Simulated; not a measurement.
# Quasiparticle gap of Ge2MoN4 (MoSi2N4-type monolayer)

Wanted: the gap of Ge2MoN4 (MoSi2N4-type monolayer) with a many-body correction, and the time that it takes.

Program: an electronic-structure code. Level of theory: LDA, then G0W0 on it, plane waves, PAW. Results are calculated unless marked as measured.

**1. Set-up**

The cell holds 7 atoms: 1 Mo, 4 N and 2 Ge. Its edges and angles: a = 2.974 Å, b = 2.974 Å, c = 37.700 Å, α = 90.0°, β = 90.0°, γ = 120.0°. Vacuum lies along c.

The structure was relaxed with LDA. The runs that relaxed it are not among those shown. The Coulomb interaction is cut off across the vacuum.

The logs state that the PAW files were generated under PBE.

**2. Bands along the symmetry lines**

Levels along a band path and on the mesh show where this functional puts the band edges.

This step: DFT, LDA, plane waves, PAW; PAW set soft_1.

Input file input.yaml:

```yaml
crystal:
  lattice:
    - [2.9743497379, 0.0, 0.0]
    - [-1.4871748689, 2.5758624327, 0.0]
    - [0.0, 0.0, 37.7]
  atoms:
    - { symbol: Mo, position: [0.0, 0.0, 0.5] }
    - { symbol: "N", position: [0.3333333333, 0.6666666667, 0.5317146755] }
    - { symbol: "N", position: [0.3333333333, 0.6666666667, 0.4682853245] }
    - { symbol: Ge, position: [0.3333333333, 0.6666666667, 0.5806690192] }
    - { symbol: Ge, position: [0.3333333333, 0.6666666667, 0.4193309808] }
    - { symbol: "N", position: [0.6666666667, 0.3333333333, 0.5964224723] }
    - { symbol: "N", position: [0.6666666667, 0.3333333333, 0.4035775277] }
  periodic: [true, true, false]
kpoints:
  mp_grid: { grid: [9, 9, 1] }
  band_path:
    path:
      - [0, 0, 0]
      - [0.5, 0, 0]
      - [0.3333333333333, 0.3333333333333, 0]
      - [0, 0, 0]
    npoints: 10
hamiltonian:
  xc: lda
  pseudopotentials: { kind: paw, paw: { folder: soft_1 }, xc_functional: pbe }
scf:
  occupations: { method: fermi_dirac, width: 0.02 }
  n_extra_bands: 6
output:
  eigenvalues: true
  write_density: true
  write_potential: true
  elf: true
  volumetric_format: npy
```

Started as:

```sh
$ dft run input.yaml --threads 4 --pin off --max-ram 17510MiB --backend cpu --events-out ev --progress --plain --runs-dir out
```

Numbers of over 12 decimals in the logs are rounded to 6 here.

The log of the run:

```text
scf.n_extra_bands = 6 over 31 filled bands (N_el = 62.0): the run solves 37 bands
Engine: dft, aarch64-unknown-linux-gnu
Pseudopotentials: kind: paw
Pseudopotential: Mo, paw, valence charge 14, recommended cutoff 420 eV (normal), soft_1/Mo.paw
Pseudopotential: N, paw, valence charge 5, recommended cutoff 420 eV (normal), soft_1/N.paw
Pseudopotential: Ge, paw, valence charge 14, recommended cutoff 420 eV (normal), soft_1/Ge.paw
Functional definition: SPW92
  exchange = slater_x
  correlation = pw_c
Crystal: 7 atoms, lattice volume = 288.839 Å³
Basis set: ecut = 420 eV, 5513 PW (Γ)
Bands: 37, of which v1, the nominal top of the filled ones, is band 31 counted from 1 (30 counted from 0)
Symmetry: 12 space group operations
Space group: P-6m2 (ITA 187), of the structure as read, at distance tolerance 6.6e-5 Å
k-points: 12 of 81 (time reversal used)
Non-local potential: Mo, projectors of the file, l = 0: 3, l = 1: 2, l = 2: 2, l = 3: 1
Non-local potential: N, projectors of the file, l = 0: 2, l = 1: 2, l = 2: 1
Non-local potential: Ge, projectors of the file, l = 0: 2, l = 1: 2, l = 2: 3, l = 3: 1
PAW form: soft (Blöchl's): semilocal exchange-correlation on the pseudo side does not see the compensation charge
PAW frozen core: Mo, regenerated for the run's functional, and the local potential with it (the file was generated under x = pbe(κ = 0.804, μ = 0.219515), c = pbe(β = 0.066725))
PAW frozen core: N, regenerated for the run's functional, and the local potential with it (the file was generated under x = pbe(κ = 0.804, μ = 0.219515), c = pbe(β = 0.066725))
PAW frozen core: Ge, regenerated for the run's functional, and the local potential with it (the file was generated under x = pbe(κ = 0.804, μ = 0.219515), c = pbe(β = 0.066725))
PAW one-centre angular grid: Mo, 590 points (default); XC on 64 Gauss nodes
PAW one-centre angular grid: N, 110 points (default); XC on 64 Gauss nodes
PAW one-centre angular grid: Ge, 590 points (default); XC on 64 Gauss nodes
Initial density: superposition of atomic densities (neutral atoms: chi_scale 0, normalization atom)
Initial wavefunctions: pseudopotential atomic-orbital guess
Functional: x = slater, c = lda
SCF iter   1: F=—  HF=-14781.401486 eV  |F-HF|=—  |Δ(HF+E_count)|=         —  Δρ=9.97e-2  dr2=3.37e1  ethr=3.10e-3  ⟨swp⟩=13.2  Hψ=3016  notcnv=0
preconditioner: auto → Resta (q_TF=auto, 2.111 Å⁻¹)  ε∞=1.8  [insulator: Δε(μ)=1.239 eV  Ē_g=18.149 eV  σ=0.020 eV  W_gap=1.00  n_scr=24 (ndim 8)  ℏωp=16.1 eV  f_vac=0.716  D(μ)=0.00/eV (n_scr^D=0)  ε∞_Penn≈1.8  vacuum switching on, ρ_ref=2.4e-2 e/Å³]
SCF iter   2: F=—  HF=-14775.522619 eV  |F-HF|=—  |Δ(HF+E_count)|=    5.88e0  Δρ=6.89e-2  dr2=2.15e1  ethr=3.10e-3  ⟨swp⟩=5.7  Hψ=1529  notcnv=0  defer=23
preconditioner: auto → LDOS  [insulator: Δε(μ)=0.187 eV  Ē_g=16.779 eV  σ=0.020 eV  W_gap=0.83  n_scr=24 (ndim 8)  ℏωp=16.1 eV  f_vac=0.721  D(μ)=1.03/eV (n_scr^D=8)  ε∞_Penn≈1.9  β→1.0]
SCF iter   3: F=—  HF=-14772.586532 eV  |F-HF|=—  |Δ(HF+E_count)|=    2.94e0  Δρ=1.57e-2  dr2=7.32e-1  ethr=3.10e-3  ⟨swp⟩=4.8  Hψ=1260  notcnv=0  defer=17
SCF iter   4: F=—  HF=-14772.573494 eV  |F-HF|=—  |Δ(HF+E_count)|=   1.30e-2  Δρ=1.20e-2  dr2=8.74e-1  ethr=1.18e-3  ⟨swp⟩=4.7  Hψ=1152  notcnv=0  defer=17
SCF iter   5: F=—  HF=-14772.446066 eV  |F-HF|=—  |Δ(HF+E_count)|=   1.27e-1  Δρ=4.82e-3  dr2=2.36e-1  ethr=1.18e-3  ⟨swp⟩=4.8  Hψ=916  notcnv=0  defer=18
SCF iter   6: F=—  HF=-14772.411682 eV  |F-HF|=—  |Δ(HF+E_count)|=   3.44e-2  Δρ=1.75e-3  dr2=3.29e-2  ethr=3.81e-4  ⟨swp⟩=3.8  Hψ=785  notcnv=0  defer=19
SCF iter   7: F=—  HF=-14772.407780 eV  |F-HF|=—  |Δ(HF+E_count)|=   3.90e-3  Δρ=4.73e-4  dr2=6.63e-4  ethr=5.30e-5  ⟨swp⟩=4.8  Hψ=940  notcnv=0  defer=19
SCF iter   8: F=—  HF=-14772.408015 eV  |F-HF|=—  |Δ(HF+E_count)|=   2.34e-4  Δρ=1.79e-4  dr2=1.05e-4  ethr=1.07e-6  ⟨swp⟩=3.6  Hψ=1091  notcnv=0  defer=19
SCF iter   9: F=—  HF=-14772.408004 eV  |F-HF|=—  |Δ(HF+E_count)|=   1.07e-5  Δρ=8.36e-5  dr2=2.84e-5  ethr=1.70e-7  ⟨swp⟩=3.8  Hψ=1102  notcnv=0  defer=19
SCF iter  10: F=—  HF=-14772.408143 eV  |F-HF|=—  |Δ(HF+E_count)|=   1.39e-4  Δρ=2.03e-5  dr2=1.89e-6  ethr=4.59e-8  ⟨swp⟩=2.8  Hψ=893  notcnv=0  defer=19
SCF iter  11: F=-14772.408143 eV  HF=-14772.408143 eV  |F-HF|=3.61e-8  |Δ(HF+E_count)|=   1.08e-7  Δρ=4.99e-6  dr2=7.16e-8  ethr=1.61e-10  ⟨swp⟩=16.8  Hψ=2888  notcnv=0
SCF 1 converged in 11 iterations: F = -14772.408143 eV  dr2 = 7.16e-8
  greatest PAW one-centre occupation: 0.999 electrons in one spin orbital (limit 2), on the Ge atom at site 4 (counted from 0), in its partial waves of l = 2
NSCF: frozen V_eff on 31 k-points
WARN: The output density's exchange-correlation potential varies sharply where the density is thin. Do not read a vacuum level from v_tot or v_xc, or from such a field of the output density. On a cell that repeats whose density bears no net charge and no dipole along the vacuum's axis use v_es (v_loc + v_h of the components); under efield.dipole_correction with no amplitude use v_es + v_field, which holds any externa [...]
SCF converged after 11 iterations
Free energy (F): -14772.408143 eV
Harris-Foulkes:  -14772.408143 eV  (|F-HF|=3.61e-8)
Internal energy: -14772.408143 eV  (E = F + TS)
E sigma→0 (E₀):  -14772.408143 eV
Fermi energy:    -5.206498 eV
--- Per-component energies (eV) ---
  E_band       = -1456.204482
  E_kinetic    = 1126.408261
  E_local      = -297718.050107  (includes V_loc(G=0)·N_el)
  E_nonlocal   = 750.889148
  E_hartree    = 147945.856631
  E_xc         = -552.337600
  E_vxc        = -649.525221  (∫ρ·V_xc dr)
  E_paw        = -7455.474978  (= ΣΔE_a)
  E_vpaw       = -857.659868  (= ΣTr[D̂ρ^β])
  E_aug_tail   = 0.003548  (compensation charges beyond the density's cutoff)
  E_ewald      = 141125.687310
  E_core_change = 4.609645  (= ΣΔE_core)
  E_smearing   = -0.000000  (= −TS)
  E_closure    = 0.000000  (closes the sum)
  Σ components = -14772.408143   (vs F -14772.408143, Δ=0.00e0)
--- Band table (eV; the first three rows and the last of 12) ---
  k-point 0: bands = [... 27 lower, -8.5023, -8.5023, -7.7114, -5.7120, -3.3876, -3.3225, -2.9656, -2.9656, ... 2 higher]
  k-point 1: bands = [... 27 lower, -8.8115, -8.7065, -7.5370, -5.8225, -3.6103, -3.2837, -2.9674, -2.6342, ... 2 higher]
  k-point 2: bands = [... 27 lower, -9.1534, -9.0869, -7.7108, -6.5961, -3.4042, -3.1203, -3.0142, -1.9072, ... 2 higher]
  k-point 11: bands = [... 27 lower, -8.6922, -8.3733, -8.1519, -6.4251, -4.6876, -2.3215, -1.5596, -0.9734, ... 2 higher]
```

Wall time 19 s (4 threads of Arm Neoverse N1, shared host); peak memory 0.68 GiB; 74 s of CPU time.

Reading the cycles: dr2 is the Hartree energy of the density residual (eV), the measure of convergence; HF is the Harris–Foulkes estimate of the energy, which meets the free energy F at convergence.

This step gave:

* filled bands: 31
* gap: 1.010 eV
* valence top at: k = (0.050, 0.000, 0.000)
* conduction bottom at: K
* least direct gap: 1.738 eV
* cell height: 37.70 Å
* thickness between outer atoms: 7.270 Å
* ionisation potential (top face): 5.697 eV
* electron affinity (top face): 4.687 eV

Over mesh and path the gap is 1.010 eV, from k = (0.050, 0.000, 0.000) to k = (0.333, 0.333, 0.000). The least direct gap found is 1.738 eV, at k = (0.333, 0.333, 0.000). On the 9×9×1 mesh alone the same run gives 1.024 eV, so that mesh misses an edge of LDA: 1.024 − 1.010 = +0.014 eV. The program's warnings for this run: xc potential rough in thin density.

Electronic bands along the path, in eV, zero at the top of the highest nominally filled band:

```csv
point,band 28,band 29,band 30,band 31,band 32,band 33,band 34,band 35
Γ,-2.81,-2.81,-2.01,-0.01,2.31,2.37,2.73,2.73
halfway,-3.40,-3.32,-2.07,-1.08,2.34,2.54,2.77,3.91
M,-2.93,-2.38,-2.05,-1.12,2.33,2.53,2.58,2.95
halfway,-3.26,-2.66,-2.20,-1.05,1.75,3.10,3.37,4.32
K,-2.99,-2.68,-2.45,-0.73,1.01,3.38,4.14,4.72
halfway,-3.15,-2.97,-2.09,-1.29,2.40,2.59,2.87,4.27
Γ,-2.81,-2.81,-2.01,-0.01,2.31,2.37,2.73,2.73
```

Electrostatic potential energy in the ca plane at fractional y = 0.667, with atoms of N and Ge within 0.2 Å of it. With pseudopotentials it is smooth inside the atoms' cores, unlike the true potential.

Values in eV, 5 rows by 16 columns, each cell a mean:
```
  0   0   0   0   0   0   0  -4  -8  -4  -7 -27 -10  -4  -8  -6
  0   0   0   0   0   0   0  -5 -16  -7  -7 -18  -9  -5 -16  -8
  0   0   0   0   0   0  -1 -13 -28 -21 -33  -9 -29 -22 -28 -18
  0   0   0   0   0   0  -1 -15 -25 -25 -39  -9 -34 -28 -26 -20
  0   0   0   0   0   0  -1  -7 -23 -10 -13 -13 -13  -9 -23 -11
```
Columns run along c (16.0 Å, from fractional 0.20 to 0.62 of the cell; values clipped at the 3rd and 97th percentile), rows up along a (3.0 Å). Atoms in or near the plane, at fractional coordinates: N at (0.53, 0.33), N at (0.47, 0.33), Ge at (0.58, 0.33), Ge at (0.42, 0.33).

Valence density in the ca plane at fractional y = 0.667, with atoms of N and Ge within 0.2 Å of it. It is the smooth field of the valence electrons, not physical close to the nuclei.

Values in e/Å³, 5 rows by 16 columns, each cell a mean:
```
 0  0  0  0  0  0  0  0  0  0  0  1  0  0  0  0
 0  0  0  0  0  0  0  0  1  0  0  1  0  0  0  0
 0  0  0  0  0  0  0  0  9  1  2  1  2  1  9  1
 0  0  0  0  0  0  0  0 18  1  3  1  2  2 17  1
 0  0  0  0  0  0  0  0  1  0  1  1  1  0  1  0
```
Columns run along c (16.0 Å, from fractional 0.20 to 0.62 of the cell), rows up along a (3.0 Å). Atoms in or near the plane, at fractional coordinates: N at (0.53, 0.33), N at (0.47, 0.33), Ge at (0.58, 0.33), Ge at (0.42, 0.33).

**3. The quasiparticle correction**

G0W0 replaces the xc potential by a self-energy built once from the orbitals of the start. Levels are corrected in the window of bands that the input names, at points of the mesh.

This step: G0W0 on LDA, plane waves, PAW; PAW set soft_1.

input.yaml, the sections that differ from step 2:

```yaml
kpoints:
  mp_grid: { grid: [6, 6, 1] }
scf:
  occupations: { method: fixed }
  convergence: { dr2_threshold: 1.0e-10 }
gw:
  n_empty_bands: 343
  ecut_chi: 65.0
  qp_bands: [v2, c2]
  qp_kpoints: band_edges
  screening: { model: contour_deformation }
# crystal, hamiltonian: as in step 2
# output: removed
```

The log of the run:

```text
[...]
Crystal: 7 atoms, lattice volume = 288.839 Å³
Basis set: ecut = 420 eV, 5513 PW (Γ)
Bands: 38, of which v1, the nominal top of the filled ones, is band 31 counted from 1 (30 counted from 0)
Symmetry: 12 space group operations
[...]
k-points: 7 of 36 (time reversal used)
[...]
SCF iter   1: F=—  HF=-14781.402690 eV  |F-HF|=—  |Δ(HF+E_count)|=         —  Δρ=9.99e-2  dr2=3.38e1  ethr=3.10e-3  ⟨swp⟩=7.1  Hψ=1374  notcnv=0  defer=32
[...]
SCF iter  14: F=-14772.405742 eV  HF=-14772.405742 eV  |F-HF|=5.46e-11  |Δ(HF+E_count)|=  1.82e-10  Δρ=1.14e-7  dr2=3.92e-11  ethr=1.00e-12  ⟨swp⟩=21.3  Hψ=1385  notcnv=0
SCF 1 converged in 14 iterations: F = -14772.405742 eV  dr2 = 3.92e-11
[...]
NSCF: frozen V_eff on 7 k-points
G₀W₀ screening: q 1/7
[... further progress lines ...]
SCF converged after 14 iterations
Free energy (F): -14772.405742 eV
[...]
Internal energy: -14772.405742 eV  (E = F + TS)
E sigma→0 (E₀):  -14772.405742 eV
Fermi energy:    -5.717444 eV
[...]
--- Band table (eV; the first three rows and the last of 7) ---
  k-point 0: bands = [... 27 lower, -8.5054, -8.5054, -7.7135, -5.7174, -3.3894, -3.3231, -2.9721, -2.9721, ... 3 higher]
  k-point 1: bands = [... 27 lower, -8.9657, -8.9347, -7.5948, -6.1804, -3.5281, -3.1949, -3.0458, -2.2966, ... 3 higher]
  k-point 2: bands = [... 27 lower, -8.8914, -8.6200, -7.8289, -7.0097, -3.2603, -3.2141, -2.9301, -2.0709, ... 3 higher]
  k-point 6: bands = [... 27 lower, -8.6975, -8.3736, -8.1527, -6.4291, -4.6961, -2.3247, -1.5658, -0.9788, ... 3 higher]
--- G₀W₀: contour deformation, 7 samples at zero and on the imaginary axis and 2 off it, 36 q-points, 343 empty bands' worth ---
  eigenvalues of the whole cell's RPA ε∞ on this k-mesh (on a slab, of 1 + 4πα/V) = 1.2126, 3.5791, 3.5791; static W/v taken at q = 0 is 0.453069
  gw.qp_kpoints: band_edges: 6 of 7 stored k-points solved, in 1 pass; an edge of the gap read off the rows below is read off those points alone
    valence top: of the k-points left out ik 4 came nearest to being solved in a further pass, in band 31 (counted from 1, as in the quasiparticle table): it holds the edge there only if its correction is more favourable than any solved in that band by at least 1.280 eV; those differ by 0.232 eV
    conduction bottom: of the k-points left out ik 4 came nearest to being solved in a further pass, in band 32 (counted from 1, as in the quasiparticle table): it holds the edge there only if its correction is more favourable than any solved in that band by at least 1.270 eV; those differ by 0.239 eV
    ik  band        ε_KS         Σx   Σc(E_QP)       V_xc       Z   E_QP_lin       E_QP  E_QP is
     0    30     -7.7135   -21.3736     3.2039   -18.0931  0.7529    -7.7900    -7.7900  root
     0    31     -5.7174   -20.1943     0.7230   -19.9092  0.7503    -5.2825    -5.2795  root
     0    32     -3.3894   -12.9103    -3.9061   -18.0437  0.7672    -2.1053    -2.1622  root
     0    33     -3.3231   -12.3810    -4.0419   -17.7138  0.7746    -1.9650    -2.0322  root
     1    30     -7.5948   -21.9496     3.2973   -18.6341  0.7453    -7.6130    -7.6129  root
     1    31     -6.1804   -20.8403     1.3005   -19.8725  0.7417    -5.8499    -5.8478  root
     1    32     -3.5281   -13.7565    -3.9548   -18.8734  0.7558    -2.3149    -2.3661  root
     1    33     -3.1949   -13.8599    -4.6566   -19.7115  0.7524    -1.9421    -1.9999  root
     2    30     -7.8289   -21.8273     3.5065   -18.2067  0.7385    -7.9434    -7.9430  root
     2    31     -7.0097   -20.1803     1.5603   -18.8530  0.7354    -6.7780    -6.7767  root
     2    32     -3.2603   -15.1646    -4.2156   -20.5400  0.7392    -2.0387    -2.1005  root
     2    33     -3.2141   -16.2245    -4.5388   -21.9682  0.7321    -1.9445    -2.0092  root
     3    30     -7.7526   -21.7986     3.6608   -17.9664  0.7380    -7.9249    -7.9241  root
     3    31     -6.8183   -20.0094     1.5179   -18.6970  0.7431    -6.6139    -6.6128  root
     3    32     -3.3715   -10.3264    -4.3186   -15.6330  0.7817    -2.3479    -2.3835  root
     3    33     -3.1722   -16.9191    -4.8737   -23.0257  0.7278    -1.8684    -1.9394  root
     5    30     -7.9483   -21.8628     3.6560   -18.0444  0.7368    -8.1113    -8.1106  root
     5    31     -6.9367   -20.5628     1.3757   -19.5069  0.7375    -6.6189    -6.6169  root
     5    32     -3.7466   -16.9133    -3.9642   -22.0514  0.7314    -2.5178    -2.5727  root
     5    33     -2.6814   -16.1807    -4.9557   -22.3492  0.7245    -1.3930    -1.4687  root
     6    30     -8.1527   -21.3876     3.6389   -17.4428  0.7316    -8.4600    -8.4586  root
     6    31     -6.4291   -20.6598     0.8650   -20.2328  0.7449    -5.9944    -5.9912  root
     6    32     -4.6961   -17.0088    -3.1973   -21.3226  0.7395    -3.5444    -3.5797  root
     6    33     -2.3247   -15.6733    -5.0862   -21.9760  0.7262    -1.0280    -1.1083  root
```

Wall time 5.8 min (4 threads); peak memory 3.1 GiB; 22 min of CPU time.

This step gave:

```yaml
bands_summed: 374
plane_waves_in_the_screening_matrix: 283
q_points_in_the_mesh: 36
g0w0_gap_over_the_corrected_points: 1.700 eV
k_of_the_valence_top: 0, 0, 0
k_of_the_conduction_bottom: 0.3333, 0.3333, 0
starting_gap_on_the_mesh: 1.021 eV
z_at_the_valence_top: 0.7503
z_at_the_conduction_bottom: 0.7395
least_direct_g0w0_gap_over_the_corrected_points: 2.412 eV
```

Over 6 of 7 irreducible mesh points the G0W0 gap is 1.700 eV, from k = Γ to k = (0.333, 0.333, 0.000). The LDA gap of this run on the mesh is 1.021 eV. The two states that bound the G0W0 gap lie that far apart at the start, so the correction of the gap is 1.700 − 1.021 = +0.679 eV. The start of this run differs from the step before in mesh (9×9×1 and 6×6×1). The program's warnings for this run: metallic iterate.

Labels follow the order of the start: v1 is the top filled band, c1 the lowest empty one; levels that stay degenerate share a row, the window can cut a multiplet, doubted levels are not marked in this list, bands outside the window were not corrected, and the list may be a part of the corrected levels. The levels before and after the correction (eV, zero at the valence-band top of each column):

```csv
,conduction bottom,valence top
Kohn-Sham,1.02,0.00
G0W0,1.70,0.00
```

```csv
,level,occupation,energy (eV)
Kohn-Sham,Γ v2,2,-1.996
Kohn-Sham,Γ v1,2,0.000
Kohn-Sham,Γ c1,0,2.328
Kohn-Sham,Γ c2,0,2.394
Kohn-Sham,(0.333 0.333 0) v2,2,-2.435
Kohn-Sham,(0.333 0.333 0) v1,2,-0.712
Kohn-Sham,(0.333 0.333 0) c1,0,1.021
Kohn-Sham,(0.333 0.333 0) c2,0,3.393
G0W0,Γ v2,2,-2.511
G0W0,Γ v1,2,0.000
G0W0,Γ c1,0,3.117
G0W0,Γ c2,0,3.247
G0W0,(0.333 0.333 0) v2,2,-3.179
G0W0,(0.333 0.333 0) v1,2,-0.712
G0W0,(0.333 0.333 0) c1,0,1.700
G0W0,(0.333 0.333 0) c2,0,4.171
```

The parts of the quasiparticle energy for the two states that bound the G0W0 gap, in eV on the run's own scale (QP = start + Σx + Σc − Vxc, with Σc at the quasiparticle energy):

```csv
edge,k,band,start,Σx,Σc,Vxc,Z,QP
valence top,Γ,31,−5.717,−20.194,0.723,−19.909,0.750,−5.279
conduction bottom,"(0.333, 0.333, 0.000)",32,−4.696,−17.009,−3.197,−21.323,0.740,−3.580
```

(Continued in part 2 of 2.)

[Paths, hosts, dates, memory and timing lines, banners, echoed tables and standing remarks are left out of the program output.]

[Logs are printed without paths, hosts, clocks, repeated set-up lines and the standing remarks that a program may print on its own settings, such as how far it seeks lower states.]

[Runs of the session that timed out or met a known fault of the program may be left out.]

[Cells called generated may have been cut or substituted from an entry of the Crystallography Open Database or the Materials Project.]

[Hosts, paths, dates, database ids (printed as entryN), source tags and the programs' standing remarks are cut or masked in the printed files.]
